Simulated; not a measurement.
# Rb on Pd(111): change of the work function, part 2 of 5

How does one ordered layer of Rb (bridge site) change the work function of Pd(111), and what dipole does each adsorbate carry?

Plane-wave DFT, PBE, built-in PAW (the session's first sound run).

So far, work function, upper face (eV): step 2 (the clean slab) 5.27.

### Step 3. The covered slab

System of this step: Rb/Pd(111). The cell holds 17 atoms: 16 Pd and 1 Rb. Cell: a = 5.501 Å, b = 5.501 Å, c = 28.353 Å, α = 90.0°, β = 90.0°, γ = 60.0°. Vacuum lies along c.

The clean slab as it ended is repeated in the plane and the adsorbate is set on one face; the cell's size fixes the coverage, and the k-mesh shrinks with it to keep the sampling density about even. Adsorbate and upper layers relax, since the dipole depends on the height.

input.yaml

```yaml
crystal:
  lattice:
    - [5.5012907577, 0.0, 0.0]
    - [2.7506453788, 4.7642575497, 0.0]
    - [0.0, 0.0, 28.3532667285]
  atoms:
    - { symbol: Pd, position: [0.0, 0.0, 0.3174237412] }
    - { symbol: Pd, position: [0.1666666667, 0.1666666667, 0.3966348095] }
    - { symbol: Pd, position: [0.3333333333, 0.3333333333, 0.4775423205] }
    - { symbol: Pd, position: [0.0, 0.0, 0.5587934715] }
    - { symbol: Pd, position: [0.0, 0.5, 0.3174237412] }
    - { symbol: Pd, position: [0.1666666667, 0.6666666667, 0.3966348095] }
    - { symbol: Pd, position: [0.3333333333, 0.8333333333, 0.4775423205] }
    - { symbol: Pd, position: [0.0, 0.5, 0.5587934715] }
    - { symbol: Pd, position: [0.5, 0.0, 0.3174237412] }
    - { symbol: Pd, position: [0.6666666667, 0.1666666667, 0.3966348095] }
    - { symbol: Pd, position: [0.8333333333, 0.3333333333, 0.4775423205] }
    - { symbol: Pd, position: [0.5, 0.0, 0.5587934715] }
    - { symbol: Pd, position: [0.5, 0.5, 0.3174237412] }
    - { symbol: Pd, position: [0.6666666667, 0.6666666667, 0.3966348095] }
    - { symbol: Pd, position: [0.8333333333, 0.8333333333, 0.4775423205] }
    - { symbol: Pd, position: [0.5, 0.5, 0.5587934715] }
    - { symbol: Rb, position: [0.25, 0.0, 0.6825762588] }
kpoints:
  mp_grid: { grid: [6, 6, 1] }
hamiltonian:
  xc: pbe
scf:
  occupations: { method: fermi_dirac, width: 0.1 }
  convergence: { dr2_threshold: 1.0e-08 }
efield:
  axis: 3
  dipole_correction: true
  ramp_position: 0.97
  ramp_width: 0.06
relax:
  f_tol: 0.02
  max_steps: 60
  constraints: [{ sites: [0, 1, 4, 5, 8, 9, 12, 13] }]
output:
  bader: true
  dos: { projected: true, e_range: [-8, 4] }
  write_potential: true
  write_density: true
  volumetric_format: npy
  elf: true
```

Started as:

```
$ dft run input.yaml --threads 4 --pin off --max-ram 6144MiB --backend cpu --events-out ev --progress --plain --runs-dir out
```

Numbers of over 12 decimals in the logs are rounded to 6 here.

The log of the run:

```text
[...]
Crystal: 17 atoms, lattice volume = 743.127 Å³
Basis set: ecut = 420 eV, 14489 PW (Γ), exchange–correlation on 80×80×384 points (8 copies of the dense FFT grid, shifted against one another)
Bands: 179, of which v1, the nominal top of the filled ones, is band 149 counted from 1 (148 counted from 0)
Symmetry: 2 space group operations
[...]
k-points: 13 of 36 (time reversal used)
[...]
SCF iter   1: F=—  HF=-114830.356293 eV  |F-HF|=—  |Δ(HF+E_count)|=         —  Δρ=1.36e-2  dr2=1.79e1  ethr=1.77e-3  p=0.458 e·Å  D=1.11e-1 V/Å  ΔV_dip=-3.16 eV  dr2_dipole=2.36e0  V_vac-E_F(+/−)=1.65/4.82 eV  ⟨swp⟩=7.2  Hψ=9849  notcnv=0  defer=77
[...]
SCF iter  13: F=-114830.142563 eV  HF=-114830.142563 eV  |F-HF|=1.07e-8  |Δ(HF+E_count)|=   1.09e-7  Δρ=4.27e-7  dr2=5.91e-9  ethr=3.37e-12  p=0.448 e·Å  D=1.09e-1 V/Å  ΔV_dip=-3.09 eV  dr2_dipole=8.05e-10  V_vac-E_F(+/−)=2.16/5.26 eV  ⟨swp⟩=16.0  Hψ=17412  notcnv=0
SCF 1 converged in 13 iterations: F = -114830.142563 eV  dr2 = 5.91e-9
[...]
relax step   1: F+E_penalty+E_count = -114830.14256321 eV  Δ(F+E_penalty+E_count) = +0.000e0 eV  max|allowed force component| = 6.894e-1 eV/Å  Δτ_max = 0.0000 Å  (13 SCF iters, accepted)
[...]
SCF iter  11: F=-114830.224927 eV  HF=-114830.224927 eV  |F-HF|=1.73e-9  |Δ(HF+E_count)|=   9.07e-9  Δρ=5.22e-7  dr2=5.03e-9  ethr=3.37e-12  p=0.457 e·Å  D=1.11e-1 V/Å  ΔV_dip=-3.16 eV  dr2_dipole=2.29e-10  V_vac-E_F(+/−)=2.10/5.26 eV  ⟨swp⟩=8.0  Hψ=13204  notcnv=0
SCF 2 converged in 11 iterations: F = -114830.224927 eV  dr2 = 5.03e-9
[...]
relax step   2: F+E_penalty+E_count = -114830.22492731 eV  Δ(F+E_penalty+E_count) = -8.236e-2 eV  max|allowed force component| = 6.768e-1 eV/Å  Δτ_max = 0.1008 Å  (11 SCF iters, accepted)
SCF iter   1: F=—  HF=-114830.364234 eV  |F-HF|=—  |Δ(HF+E_count)|=         —  Δρ=2.29e-3  dr2=1.88e-1  ethr=7.17e-4  p=0.457 e·Å  D=1.11e-1 V/Å  ΔV_dip=-3.16 eV  dr2_dipole=7.42e-3  V_vac-E_F(+/−)=2.11/5.27 eV  ⟨swp⟩=5.9  Hψ=5554  notcnv=0  defer=150
[...]
SCF iter  12: F=-114830.360431 eV  HF=-114830.360431 eV  |F-HF|=8.03e-9  |Δ(HF+E_count)|=   3.19e-9  Δρ=5.50e-7  dr2=9.25e-9  ethr=3.37e-12  p=0.477 e·Å  D=1.16e-1 V/Å  ΔV_dip=-3.29 eV  dr2_dipole=1.03e-9  V_vac-E_F(+/−)=1.96/5.26 eV  ⟨swp⟩=14.9  Hψ=16391  notcnv=0
SCF 3 converged in 12 iterations: F = -114830.360431 eV  dr2 = 9.25e-9
relax step   3: F+E_penalty+E_count = -114830.36043107 eV  Δ(F+E_penalty+E_count) = -1.355e-1 eV  max|allowed force component| = 5.690e-1 eV/Å  Δτ_max = 0.1954 Å  (12 SCF iters, accepted)
[...]
relax step   4: F+E_penalty+E_count = -114830.45513259 eV  Δ(F+E_penalty+E_count) = -9.470e-2 eV  max|allowed force component| = 3.444e-1 eV/Å  Δτ_max = 0.1971 Å  (12 SCF iters, accepted)
[...]
relax step   5: F+E_penalty+E_count = -114830.49176102 eV  Δ(F+E_penalty+E_count) = -3.663e-2 eV  max|allowed force component| = 1.317e-1 eV/Å  Δτ_max = 0.1667 Å  (12 SCF iters, accepted)
SCF iter   1: F=—  HF=-114830.496249 eV  |F-HF|=—  |Δ(HF+E_count)|=         —  Δρ=8.86e-4  dr2=2.79e-2  ethr=2.74e-5  p=0.517 e·Å  D=1.26e-1 V/Å  ΔV_dip=-3.57 eV  dr2_dipole=4.40e-3  V_vac-E_F(+/−)=1.69/5.26 eV  ⟨swp⟩=3.1  Hψ=5140  notcnv=0  defer=167
[...]
SCF iter  10: F=-114830.496265 eV  HF=-114830.496265 eV  |F-HF|=2.49e-9  |Δ(HF+E_count)|=   1.31e-8  Δρ=5.05e-7  dr2=7.17e-9  ethr=3.37e-12  p=0.523 e·Å  D=1.27e-1 V/Å  ΔV_dip=-3.61 eV  dr2_dipole=2.62e-10  V_vac-E_F(+/−)=1.64/5.25 eV  ⟨swp⟩=15.1  Hψ=16455  notcnv=0
SCF 6 converged in 10 iterations: F = -114830.496265 eV  dr2 = 7.17e-9
relax step   6: F+E_penalty+E_count = -114830.49626520 eV  Δ(F+E_penalty+E_count) = -4.504e-3 eV  max|allowed force component| = 1.158e-2 eV/Å  Δτ_max = 0.0533 Å  (10 SCF iters, accepted)
NSCF: frozen V_eff on 13 k-points
[...]
WARN: The output density's exchange-correlation potential varies sharply where the density is thin. Do not read a vacuum level from v_tot or v_xc, or from such a field of the output density. On a cell that repeats whose density bears no net charge and no dipole along the vacuum's axis use v_es (v_loc + v_h of the components); under efield.dipole_correction with no amplitude use v_es + v_field, which holds any externa [...]
SCF converged after 10 iterations
Free energy (F): -114830.496265 eV
[...]
Internal energy: -114829.440477 eV  (E = F + TS)
E sigma→0 (E₀):  -114829.968371 eV
Entropy (-TS):   -1.055788 eV (-62.105 meV/atom)
Fermi energy:    4.503824 eV
Dipole field:    D = 0.127320 V/Å  (p = 0.522876 e·Å, saw-weighted, corrected)
Work function:   Φ+ = 1.6431 eV   Φ− = 5.2531 eV
[...]
--- Forces (eV/Å), atoms counted from 1 ---
  atom   1  Pd     0.00192563     0.00258048    -0.30515147
  atom   2  Pd    -0.00000000     0.00606200     0.33326028
  atom   3  Pd    -0.00077391    -0.00073374    -0.00178151
  atom   4  Pd    -0.00191133     0.00200869     0.00368980
  atom   5  Pd     0.00000000    -0.00389319    -0.30483249
  atom   6  Pd     0.01614109    -0.01580078     0.28732813
  atom   7  Pd    -0.00000000     0.00082182    -0.00703747
  atom   8  Pd     0.00000000    -0.01101930    -0.00016706
  atom   9  Pd    -0.00192563     0.00258048    -0.30515147
  atom  10  Pd    -0.00000000     0.02566118     0.31481218
  atom  11  Pd     0.00077391    -0.00073374    -0.00178151
  atom  12  Pd     0.00191133     0.00200869     0.00368980
  atom  13  Pd     0.00000000    -0.00039245    -0.30205009
  atom  14  Pd    -0.01614109    -0.01580078     0.28732813
  atom  15  Pd     0.00000000    -0.00069445    -0.00052753
  atom  16  Pd    -0.00000000     0.01158209    -0.00004594
  atom  17  Rb     0.00000000    -0.00423656    -0.00159064
  max |Σ_I F_I| component: 8.87e-6 eV/Å
--- Band table (eV; the first three rows and the last of 13) ---
  k-point 0: bands = [... 145 lower, 4.6720, 4.8161, 4.8291, 4.8365, 4.8468, 4.8507, 4.8545, 5.0123, ... 26 higher]
  k-point 1: bands = [... 145 lower, 4.5424, 4.5503, 4.6222, 4.6407, 4.6669, 4.6808, 4.6848, 5.2282, ... 26 higher]
  k-point 2: bands = [... 145 lower, 4.2697, 4.4190, 4.4341, 4.4455, 4.4634, 4.4694, 4.6575, 4.6646, ... 26 higher]
  k-point 12: bands = [... 145 lower, 4.2846, 4.3225, 4.3307, 4.3507, 4.3576, 4.4973, 4.5168, 4.9284, ... 26 higher]
--- Relaxed structure (6 steps of the walk, 6 accepted, 0 SCFs on fresh bases) ---
  F+E_penalty+E_count = -114830.49626520 eV   max|allowed force component| = 1.158e-2 eV/Å
  atoms:
    - { symbol: Pd, position: [0.0, 0.0, 0.3174237412] }
    - { symbol: Pd, position: [0.166667, 0.166667, 0.3966348095] }
    - { symbol: Pd, position: [0.332620, 0.334525, 0.478136] }
    - { symbol: Pd, position: [-0.00210926, -0.000549164, 0.558126] }
    - { symbol: Pd, position: [-2.7755575615628914e-17, 0.500000, 0.3174237412] }
    - { symbol: Pd, position: [0.166667, 0.666667, 0.3966348095] }
    - { symbol: Pd, position: [0.333893, 0.832214, 0.477734] }
    - { symbol: Pd, position: [-0.000132791, 0.500266, 0.561212] }
    - { symbol: Pd, position: [0.500000, 0.0, 0.3174237412] }
    - { symbol: Pd, position: [0.666667, 0.166667, 0.3966348095] }
    - { symbol: Pd, position: [0.832856, 0.334525, 0.478136] }
    - { symbol: Pd, position: [0.502658, -0.000549164, 0.558126] }
    - { symbol: Pd, position: [0.500000, 0.500000, 0.3174237412] }
    - { symbol: Pd, position: [0.666667, 0.666667, 0.3966348095] }
    - { symbol: Pd, position: [0.834068, 0.831865, 0.477282] }
    - { symbol: Pd, position: [0.500600, 0.498800, 0.561234] }
    - { symbol: Rb, position: [0.252467, -0.00493396, 0.657463] }
--- Bader charges: 17 sites ---
  site symbol  charge [e]  shift [e]
     0     Pd     -0.0286     0.0000
     1     Pd      0.0318     0.0000
     2     Pd      0.0194     0.0000
     3     Pd     -0.1717     0.0000
     4     Pd     -0.0287     0.0000
     5     Pd      0.0301     0.0000
     6     Pd      0.0180     0.0000
     7     Pd     -0.1828     0.0000
     8     Pd     -0.0286     0.0000
     9     Pd      0.0313     0.0000
    10     Pd      0.0193     0.0000
    11     Pd     -0.1717     0.0000
    12     Pd     -0.0290     0.0000
    13     Pd      0.0301     0.0000
    14     Pd      0.0184     0.0000
    15     Pd     -0.1832     0.0000
    16     Rb      0.6259     0.0000
  estimated error of the sums over rays = 4.2e-4 e
```

Run time: 15 min. Hardware: 4 threads of Arm Neoverse N1, shared host; peak memory 3.5 GiB; 47 min of CPU time.

Relaxation path:

```
step  energy less that of the first step (eV)  largest force component (eV/Å)
   1                                   0.0000                          0.6894
   2                                  -0.0824                          0.6768
   3                                  -0.2179                          0.5690
   4                                  -0.3126                          0.3444
   5                                  -0.3492                          0.1317
   6                                  -0.3537                          0.0116
```

The run keeps the 2 symmetry operations that it works with, so distortions that break them were not tested.

The atoms that moved most (Å):

```
atom      dx      dy      dz  length
Rb17   0.000  -0.024  -0.712   0.712
Pd16   0.000  -0.006   0.069   0.069
 Pd8   0.000   0.001   0.069   0.069
 Pd4  -0.013  -0.003  -0.019   0.023
Pd12   0.013  -0.003  -0.019   0.023
 Pd3  -0.001   0.006   0.017   0.018
Pd11   0.001   0.006   0.017   0.018
Pd15   0.000  -0.007  -0.007   0.010
```

Numbers from this step:

| Quantity | Value |
| --- | --- |
| energy at zero smearing | -114829.9684 eV |
| work function, upper face | 1.643 eV |
| work function, lower face | 5.253 eV |
| dipole along the normal | 0.5229 e·Å |
| step between the vacuum levels | -3.610 eV |

Running mean over 2.246 Å of the planar mean; the ramp of the sawtooth is left out. Table of electron's electrostatic potential energy less the Fermi level by z:

z (Å), electron's electrostatic potential energy less the Fermi level (eV) and a bar from the least value:
```
        4       5.25 ##############################
        5       5.25 ##############################
        6       5.20 ##############################
        7       4.39 ############################
        8      -3.10 ############
        9      -8.25 #
       10      -8.48 
       11      -8.55 
       12      -8.17 #
       13      -8.29 #
       14      -8.24 #
       15      -7.81 ##
       16      -8.12 #
       17      -3.08 ############
       18      -1.22 ################
       19      -2.40 #############
       20      -0.08 ##################
       21       1.32 #####################
       22       1.54 ######################
       23       1.61 ######################
       24       1.63 ######################
       25       1.64 ######################
```

The density of states has structure finer than the step of the table below, so its rows give means over 0.25 eV, whole bins alone (the curve runs from -8 to 1.98 eV). Peaks (eV: height): -2.470: 75.6, -2.380: 59.0, -2.260: 67.8, -1.890: 54.9, -1.650: 68.2, -0.270: 52.3, -0.150: 66.4.

Table of density of states by energy, zero at the Fermi level; means over each step:

```
energy (eV)  density of states (states/eV a cell)
      -6.75                                     0
      -6.50                                 0.485
      -6.25                                 0.974
      -6.00                                  1.06
      -5.75                                  1.12
      -5.50                                  1.76
      -5.25                                  3.19
      -5.00                                  5.19
      -4.75                                  19.2
      -4.50                                  28.4
      -4.25                                  37.3
      -4.00                                  26.6
      -3.75                                  28.6
      -3.50                                  20.8
      -3.25                                  25.1
      -3.00                                  25.9
      -2.75                                  35.2
      -2.50                                  44.3
      -2.25                                  44.9
      -2.00                                  34.9
      -1.75                                  27.7
      -1.50                                  35.6
      -1.25                                  27.3
      -1.00                                  38.3
      -0.75                                  39.8
      -0.50                                  27.5
      -0.25                                  47.8
       0.00                                  35.1
       0.25                                  10.6
       0.50                                  5.04
       0.75                                  6.89
       1.00                                  2.20
       1.25                                  11.3
       1.50                                  6.94
       1.75                                  3.00
```

Projected DOS per atom over height of the atomic layer and energy from the Fermi level. Layers: Pd4 Pd4 Pd4 Pd4 Rb from below.

Values in states/eV, 22 rows by 5 columns, each cell a mean:
```
0.02 0.01 0.02 0.02 0.14
0.10 0.07 0.07 0.11 0.58
0.07 0.08 0.09 0.08 0.30
0.31 0.27 0.25 0.27 0.57
2.15 2.43 2.33 1.66 0.50
2.17 1.81 1.76 2.25 0.22
2.58 1.68 1.90 2.63 0.31
2.06 1.53 1.83 2.13 0.25
2.20 1.28 1.38 2.35 0.23
2.86 2.57 2.43 2.81 0.12
1.91 2.09 2.00 1.97 0.07
1.23 1.38 1.51 1.46 0.04
1.61 1.50 1.74 1.81 0.04
1.58 2.45 2.24 1.52 0.09
0.79 2.22 1.91 0.59 0.15
0.13 0.40 0.31 0.09 0.11
0.02 0.03 0.03 0.02 0.05
0.01 0.01 0.00 0.00 0.02
0.00 0.00 0.00 0.00 0.01
0.00 0.00 0.00 0.00 0.00
0.00 0.00 0.00 0.00 0.00
0.00 0.00 0.00 0.00 0.00
```
Columns: height of the atomic layer (Å) from 9 to 18.6 (not evenly spaced); rows upwards: energy from the Fermi level (eV) from -7.96 to 1.95.

ELF in the ca plane at fractional y = 0.000, with atoms of Pd and Rb within 0.2 Å of it. It is the smooth field of the valence electrons, not physical close to the nuclei.

Ten even steps from '0' (0.00) to '9' (0.86), each cell a mean:
```
55322222111222225545532100110000000000000000
54222222222222223555422100000000001000000000
22223442222343222233222110000000011000000000
22223543222444222222222110000000111000000000
32223432222343222233222110000000011000000000
54222222212222223555422100000000001000000000
55322222111222225545532100110000000000000000
45322221111222225535531014664100000100000000
65222222112222224656521269998510000110000000
43222332222332222344321599899730000110000000
22223443222443222222211795279841000110000000
22223443222443222222211795279841000110000000
43222332222332222344321599899730000110000000
65322222112222224655521169998410000110000000
45322221111222225534531014664100000100000000
```
Columns run along c (16.0 Å, from fractional 0.33 to 0.89 of the cell), rows up along a (5.5 Å). Atoms in or near the plane, at fractional coordinates: Pd at (0.56, 0.00), Pd at (0.56, 0.50), Rb at (0.66, 0.25).

Valence density in the ca plane at fractional y = 0.000, with atoms of Pd and Rb within 0.2 Å of it. It is the smooth field of the valence electrons, not physical close to the nuclei.

Values in units of 1e0 e/Å³, 8 rows by 16 columns, each cell a mean:
```
3.8 0.3 0.3 0.2 0.3 0.4 6.6 2.5 0.1 0.0 0.0 0.0 0.0 0.0 0.0 0.0
0.4 0.6 1.0 0.4 1.1 0.3 0.6 0.3 0.0 0.0 0.0 0.0 0.0 0.0 0.0 0.0
0.8 0.5 0.8 0.3 0.9 0.3 1.3 0.5 0.0 0.0 0.0 0.0 0.0 0.0 0.0 0.0
5.2 0.3 0.2 0.2 0.2 0.5 8.9 3.5 0.1 0.0 0.0 0.0 0.0 0.0 0.0 0.0
3.8 0.3 0.3 0.2 0.3 0.4 6.3 2.4 0.2 0.8 0.2 0.0 0.0 0.0 0.0 0.0
0.4 0.6 1.0 0.4 1.2 0.3 0.5 0.3 0.6 1.8 0.9 0.0 0.0 0.0 0.0 0.0
0.8 0.5 0.8 0.3 0.9 0.3 1.2 0.5 0.5 1.8 0.7 0.0 0.0 0.0 0.0 0.0
5.2 0.3 0.2 0.2 0.3 0.5 8.6 3.4 0.1 0.4 0.1 0.0 0.0 0.0 0.0 0.0
```
Columns run along c (16.0 Å, from fractional 0.33 to 0.89 of the cell), rows up along a (5.5 Å). Atoms in or near the plane, at fractional coordinates: Pd at (0.56, 0.00), Pd at (0.56, 0.50), Rb at (0.66, 0.25).

Electrostatic potential energy in the ca plane at fractional y = 0.000, with atoms of Pd and Rb within 0.2 Å of it. With pseudopotentials it is smooth inside the atoms' cores, unlike the true potential.

Ten even steps from '0' (-55 eV) to '9' (8 eV), each cell a mean:
```
04899999999999995101489999999999999999999999
46999889999889997434799999999999999999999999
89998668998768999878999999999999999999999999
99997557998657999999999999999999999999999999
89998678998768999878999999999999999999999999
36999889999889997434799999999999999999999999
04899999999999995100489999999999999999999999
03799999999999985000489999899999999999999999
15899999999999996312699987678999999999999999
68998778999878998767899851027899999999999999
99997668998667999999999720005899999999999999
99997668998667999999999720005899999999999999
68998778999878998766899851027899999999999999
15899999999999996212699987678999999999999999
03799999999999985000489999899999999999999999
```
Columns run along c (16.0 Å, from fractional 0.33 to 0.89 of the cell; values clipped at the 3rd and 97th percentile), rows up along a (5.5 Å). Atoms in or near the plane, at fractional coordinates: Pd at (0.56, 0.00), Pd at (0.56, 0.50), Rb at (0.66, 0.25).

The relaxation took 6 steps and lowered the energy by 0.35 eV; the largest force on the free atoms ends at 0.012 eV/Å.

By hand: a sheet of dipoles makes a step −p/(ε₀A) in the electron's potential. With e/ε₀ = 180.95 V·Å, p = 0.5229 e·Å and A = 26.21 Å², that is −180.95 × (0.5229) / 26.21 = -3.610 eV, and the two vacuum levels of the run differ by -3.610 eV.

The covered face has 1.64 eV, -3.63 eV against the clean one; the bare back face has moved by +0.00 eV, a measure of how thin the slab is.

### Step 4. Work function against coverage

This step: plane-wave DFT, PBE, built-in PAW; work function against coverage.

The runs are now put side by side.

Numbers from this step:

```
work function of the clean face     : 5.268 eV
largest change of the work function : -3.625 eV
```

Table of work function of the covered face by coverage:

```
coverage (adsorbates/nm²)  work function of the covered face (eV)
                     0.00                                    5.27
                     3.82                                    1.64
```

The dipole per adsorbate comes from the change of the cell's dipole. Coverage, by row:

```
coverage (1/nm²)  coverage (ML)  work function (eV)  change (eV)  dipole per adsorbate, positive end outwards (debye)  mean height of the added atoms over the highest substrate atom (Å)
           3.815           0.25               1.643       -3.625                                                2.525                                                               2.728
```

[end of part 2 of 5]

[Logs are printed without paths, hosts, clocks, repeated set-up lines and the standing remarks that a program may print on its own settings, such as how far it seeks lower states.]

[Hosts, paths, dates, database ids (printed as entryN), source tags and the programs' standing remarks are cut or masked in the printed files.]

[Maps of the electrostatic potential energy from the program leave out the sawtooth potential of an applied field or a dipole correction, so their vacuum need not be flat; planar profiles and work functions include it.]
